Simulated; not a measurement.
# The 2H-WTe2 bilayer (2H stacking) between two gates, part 3 of 3

How do the bands of the 2H-WTe2 bilayer (2H stacking) follow a displacement field between two gates?

Plane-wave DFT, PBE-D3(BJ), built-in PAW.

So far, gap along the path (eV): step 3 (gated layer, displacement field 0, start network) 0.972; step 4 (displacement field 0.905 V/nm) 0.967; step 5 (displacement field 1.81 V/nm) 0.953; step 6 (displacement field 2.71 V/nm) 0.931; step 7 (displacement field 3.62 V/nm) 0.903.

## (8) Gated layer, displacement field -1.81 V/nm

Contents of input.yaml:

```yaml
crystal:
  lattice:
    - [3.5047553961, 0.0, 0.0]
    - [-1.752377698, 3.0352072071, 0.0]
    - [0.0, 0.0, 51.8161379523]
  atoms:
    - { symbol: Te, position: [0.3333333333, 0.6666666667, 0.3985244909] }
    - { symbol: W, position: [0.0, 0.0, 0.433730093] }
    - { symbol: Te, position: [0.3333333333, 0.6666666667, 0.4689641467] }
    - { symbol: Te, position: [0.0, 0.0, 0.5310358533] }
    - { symbol: W, position: [0.3333333333, 0.6666666667, 0.566269907] }
    - { symbol: Te, position: [0.0, 0.0, 0.6014755091] }
  periodic: [true, true, false]
  symmetry: { detect: true }
kpoints:
  mp_grid: { grid: [24, 24, 1] }
  band_path:
    path: [[0, 0, 0], [0.5, 0, 0], [0.33333333, 0.33333333, 0], [0, 0, 0]]
    npoints: 16
hamiltonian:
  xc: pbe
  dispersion: d3bj
scf:
  occupations: { method: fermi_dirac, width: 0.02585 }
  convergence: { dr2_threshold: 1.0e-10 }
output:
  forces: true
  eigenvalues: true
  dos: { projected: true, e_range: [-3, 3], de: 0.01 }
  write_potential: true
  write_density: true
  volumetric_format: npy
  elf: true
external_charges:
  - { charge: 0, barrier: 10, axis: 3, height: 34.666, sigma: 0.25 }
  - { charge: 0.010638, axis: 3, height: 36.166, sigma: 0.5 }
  - { charge: 0, barrier: 10, axis: 3, height: 17.15, sigma: 0.25 }
  - { charge: -0.010638, axis: 3, height: 15.65, sigma: 0.5 }
```

Started as:

```sh
$ dft run input.yaml --threads 4 --pin off --max-ram 8192MiB --backend cpu --events-out ev --progress --plain --runs-dir out
```

Numbers of over 12 decimals in the logs are rounded to 6 here.

What it wrote:

```text
[...]
Crystal: 6 atoms, lattice volume = 551.202 Å³
Basis set: ecut = 420 eV, 10715 PW (Γ), exchange–correlation on 48×48×720 points (8 copies of the dense FFT grid, shifted against one another)
Bands: 56, of which v1, the nominal top of the filled ones, is band 46 counted from 1 (45 counted from 0)
Symmetry: 6 space group operations
k-points: 61 of 576 (time reversal used)
[...]
--- Band table (eV; the first three rows and the last of 61) ---
  k-point 0: bands = [... 42 lower, -5.3631, -5.3597, -5.3597, -4.5324, -1.4963, -1.4963, -1.3603, -1.3603, ... 6 higher]
  k-point 1: bands = [... 42 lower, -5.4049, -5.3992, -5.3160, -4.5433, -1.5999, -1.4845, -1.4713, -1.3532, ... 6 higher]
  k-point 2: bands = [... 42 lower, -5.5096, -5.4223, -5.2886, -4.5949, -1.8340, -1.7603, -1.6731, -1.6069, ... 6 higher]
  k-point 60: bands = [... 42 lower, -6.5939, -6.4916, -4.7200, -4.4963, -3.4204, -3.3128, -2.9588, -2.2768, ... 6 higher]
[key lines of the parts left out:]
SCF converged after 17 iterations
Free energy (F): -48692.557381 eV
Fermi energy:    -4.029323 eV
```

Elapsed: 2.3 min, on 4 threads of Arm Neoverse V1, shared host; peak memory 2 GiB.

The gap, the smaller of path and mesh, is 0.953 eV.

## (9) The series together

This step: plane-wave DFT, PBE-D3(BJ), built-in PAW; response to a displacement field between two gates.

The potential behind each gate is read from every run and counted from the uncharged case.

Numbers from this step:

| Item | Value |
| --- | --- |
| electrostatic distance between the gates | 8.016 Å |
| geometric distance between the gates | 20.52 Å |

Electron's potential behind the upper gate less behind the lower, less the value without field. The step of the electron's potential energy between the gates by displacement field D/eps0:

| displacement field D/eps0 (V/nm) | step of the electron's potential energy between the gates (eV) |
| --- | --- |
| -1.81 | -1.45 |
| 0.00 | 0 |
| 0.90 | 0.725 |
| 1.81 | 1.45 |
| 2.71 | 2.18 |
| 3.62 | 2.90 |

The smaller of the gaps on the path and on the k-mesh, counted as 0 under 0.03 eV. The gap by displacement field D/eps0:

| displacement field D/eps0 (V/nm) | gap (eV) |
| --- | --- |
| -1.81 | 0.953 |
| 0.00 | 0.972 |
| 0.90 | 0.967 |
| 1.81 | 0.953 |
| 2.71 | 0.931 |
| 3.62 | 0.903 |

By hand: 3.62 V/nm over the 20.52 Å between the sheets would give 7.42 V in vacuum; the run has 2.90 V, as over 8.01 Å.

## (10) A changed input

This step: plane-wave DFT, PBE-D3(BJ), built-in PAW.

A run with a changed input: it repeats the earlier run at 0.905 V/nm with scf.lower_state_search to off and basis.ecutwfc to 250 eV.

input.yaml, the sections that differ from step 8:

```yaml
scf:
  occupations: { method: fermi_dirac, width: 0.02585 }
  convergence: { dr2_threshold: 1.0e-10 }
  lower_state_search: "off"
output:
  forces: true
  eigenvalues: true
  write_potential: true
  write_density: true
  volumetric_format: npy
external_charges:
  - { charge: 0, barrier: 10, axis: 3, height: 34.666, sigma: 0.25 }
  - { charge: -0.005319, axis: 3, height: 36.166, sigma: 0.5 }
  - { charge: 0, barrier: 10, axis: 3, height: 17.15, sigma: 0.25 }
  - { charge: 0.005319, axis: 3, height: 15.65, sigma: 0.5 }
basis:
  ecutwfc: "250 eV"
# crystal, kpoints, hamiltonian: as in step 8
```

What it wrote:

```text
Warning: basis.ecutwfc = 250 eV is below the records' recommended 420 eV, and the density's cutoff is lower with it unless basis.ecutrho_ratio is high enough to keep the records' density cutoff: compare with a run at a higher cutoff
[...]
Crystal: 6 atoms, lattice volume = 551.202 Å³
Basis set: ecut = 250 eV, 4999 PW (Γ), exchange–correlation on 40×40×540 points (8 copies of the dense FFT grid, shifted against one another)
Bands: 56, of which v1, the nominal top of the filled ones, is band 46 counted from 1 (45 counted from 0)
Symmetry: 6 space group operations
k-points: 61 of 576 (time reversal used)
[...]
SCF iter   1: F=—  HF=-48689.019661 eV  |F-HF|=—  |Δ(HF+E_count)|=         —  Δρ=1.63e-2  dr2=4.56e0  ethr=3.10e-3  ⟨swp⟩=20.0  Hψ=25591  notcnv=0
[...]
SCF iter  17: F=-48688.077427 eV  HF=-48688.077427 eV  |F-HF|=6.48e-10  |Δ(HF+E_count)|=   1.72e-9  Δρ=3.98e-8  dr2=4.79e-11  ethr=1.00e-12  ⟨swp⟩=10.1  Hψ=26032  notcnv=0
SCF 1 converged in 17 iterations: F = -48688.077427 eV  dr2 = 4.79e-11
[...]
SCF converged after 17 iterations
Free energy (F): -48688.077427 eV
[...]
Internal energy: -48688.077427 eV  (E = F + TS)
E sigma→0 (E₀):  -48688.077427 eV
Fermi energy:    -4.093828 eV
[...]
--- Forces (eV/Å), atoms and charges each counted from 1 ---
  atom   1  Te    -0.00000000    -0.00000000    -0.05973511
  atom   2  W      0.00000000     0.00000000    -0.00132842
  atom   3  Te     0.00000000    -0.00000000     0.09075156
  atom   4  Te    -0.00000000     0.00000000    -0.07909010
  atom   5  W     -0.00000000    -0.00000000    -0.02190298
  atom   6  Te     0.00000000     0.00000000     0.07283432
  external charge   1     0.00000000     0.00000000     0.01514920
  external charge   2     0.00000000     0.00000000    -0.00028592
  external charge   3     0.00000000     0.00000000    -0.01658798
  external charge   4     0.00000000     0.00000000     0.00019569
  max |Σ_I F_I| component, the external charges' with the atoms': 2.64e-7 eV/Å
--- Band table (eV; the first three rows and the last of 61) ---
  k-point 0: bands = [... 42 lower, -5.4425, -5.4425, -5.4256, -4.6037, -1.5486, -1.5486, -1.4323, -1.4323, ... 6 higher]
  k-point 1: bands = [... 42 lower, -5.4828, -5.4676, -5.3933, -4.6144, -1.6515, -1.5417, -1.5407, -1.4167, ... 6 higher]
  k-point 2: bands = [... 42 lower, -5.5608, -5.4645, -5.3695, -4.6651, -1.8793, -1.8161, -1.7544, -1.6988, ... 6 higher]
  k-point 60: bands = [... 42 lower, -6.6312, -6.5799, -4.7727, -4.5693, -3.4600, -3.4062, -3.0012, -2.3215, ... 6 higher]
```

Elapsed: 65 s, on 4 threads; peak memory 0.98 GiB.

```csv
quantity,this run,earlier run,difference
gap along the path (eV),0.9686,0.9673,0.0013
smallest direct gap along the path (eV),1.109,1.113,-0.0034
gap on the k-mesh (eV),0.9812,0.9793,0.0019
"potential beyond the upper barrier and gate, less the barrier, from the Fermi level (eV)",4.434,4.392,0.042
```

What moves beyond 0.01 in its unit (for the dipole 0.5 % and 5e-5 e·Å): potential beyond the upper barrier and gate, less the barrier, from the Fermi level (+0.0424 eV).

The change shows in the results, which are not taken further.

## (11) A changed input

An input spoilt on purpose, to show how the run answers: it repeats the earlier run at 0.905 V/nm with total_charge to 0.5, and scf.max_iter set to 75.

Edit input.yaml of step 10 so:

```diff
@@ -25,3 +25,3 @@
   convergence: { dr2_threshold: 1.0e-10 }
-  lower_state_search: "off"
+  max_iter: 75
 output:
@@ -37,3 +37,2 @@
   - { charge: 0.005319, axis: 3, height: 15.65, sigma: 0.5 }
-basis:
-  ecutwfc: "250 eV"
+total_charge: 0.5
```

What it wrote:

```text
[...]
Crystal: 6 atoms, lattice volume = 551.202 Å³
Basis set: ecut = 420 eV, 10715 PW (Γ), exchange–correlation on 48×48×720 points (8 copies of the dense FFT grid, shifted against one another)
Bands: 55, of which v1, the nominal top of the filled ones, is band 46 counted from 1 (45 counted from 0)
Symmetry: 6 space group operations
k-points: 61 of 576 (time reversal used)
[...]
SCF iter   1: F=—  HF=-48697.876712 eV  |F-HF|=—  |Δ(HF+E_count)|=         —  Δρ=1.58e-2  dr2=6.31e0  ethr=3.10e-3  ⟨swp⟩=33.3  Hψ=37566  notcnv=0
[...]
SCF iter  14: F=-48697.038508 eV  HF=-48697.038508 eV  |F-HF|=1.98e-9  |Δ(HF+E_count)|=   2.83e-9  Δρ=7.28e-8  dr2=7.35e-11  ethr=1.00e-12  ⟨swp⟩=41.3  Hψ=43068  notcnv=0
SCF 1 converged in 14 iterations: F = -48697.038508 eV  dr2 = 7.35e-11
[...]
SCF converged after 14 iterations
Free energy (F): -48697.038508 eV
[...]
Internal energy: -48697.029804 eV  (E = F + TS)
E sigma→0 (E₀):  -48697.034156 eV
Entropy (-TS):   -0.008705 eV (-1.451 meV/atom)
Fermi energy:    22.283866 eV
[...]
--- Forces (eV/Å), atoms and charges each counted from 1 ---
  atom   1  Te    -0.00000000    -0.00000000    -0.91790082
  atom   2  W      0.00000000     0.00000000     0.47042925
  atom   3  Te     0.00000000    -0.00000000     0.03019919
  atom   4  Te    -0.00000000     0.00000000    -0.03208427
  atom   5  W     -0.00000000    -0.00000000    -0.48585331
  atom   6  Te     0.00000000     0.00000000     0.98060410
  external charge   1     0.00000000     0.00000000     0.00190363
  external charge   2     0.00000000     0.00000000    -0.02286030
  external charge   3     0.00000000     0.00000000    -0.00205883
  external charge   4     0.00000000     0.00000000    -0.02237905
  max |Σ_I F_I| component, the external charges' with the atoms': 4.17e-7 eV/Å
--- Band table (eV; the first three rows and the last of 61) ---
  k-point 0: bands = [... 42 lower, 21.6940, 21.6940, 22.0803, 22.5314, 25.5640, 25.5640, 25.7640, 25.7640, ... 5 higher]
  k-point 1: bands = [... 42 lower, 21.6626, 21.8724, 22.1020, 22.5125, 25.4618, 25.5548, 25.6526, 25.7948, ... 5 higher]
  k-point 2: bands = [... 42 lower, 21.5851, 22.0233, 22.1367, 22.4451, 25.2391, 25.3708, 25.4998, 25.6572, ... 5 higher]
  k-point 60: bands = [... 42 lower, 20.8158, 20.8335, 22.3663, 22.6007, 23.6911, 23.6942, 24.2869, 25.0134, ... 5 higher]
```

Elapsed: 2.7 min, on 4 threads; peak memory 1.7 GiB.

```csv
quantity,this run,earlier run,difference
"potential beyond the upper barrier and gate, less the barrier, from the Fermi level (eV)",32.34,4.392,28
```

It moves by +27.9 eV.

The fault (a charge far larger than the gates balance) shows in the results, which are not taken further.

## (12) Results

```yaml
gap_with_uncharged_gates: 0.972 eV
electrostatic_distance_between_the_gates: 8.02 Å
geometric_distance_between_the_gates: 20.5 Å
gap_at_3p62_v_nm: 0.903 eV
```

In words: The gap goes from 0.97 to 0.90 eV at 3.6 V/nm. The layers screen the field: the voltage is that of a vacuum gap 12.5 Å narrower than the real distance. The gates are charged sheets behind model barriers, not atoms. Gaps are the smaller of those on the path and on the mesh; band edges between these points would make them smaller still. Spin-orbit coupling is left out, which matters for the bands of elements this heavy.

[Logs are printed without paths, hosts, clocks, repeated set-up lines and the standing remarks that a program may print on its own settings, such as how far it seeks lower states.]

[Hosts, paths, dates, database ids (printed as entryN), source tags and the programs' standing remarks are cut or masked in the printed files.]

[Maps of the electrostatic potential energy from the program leave out the sawtooth potential of an applied field or a dipole correction, so their vacuum need not be flat; planar profiles and work functions include it.]
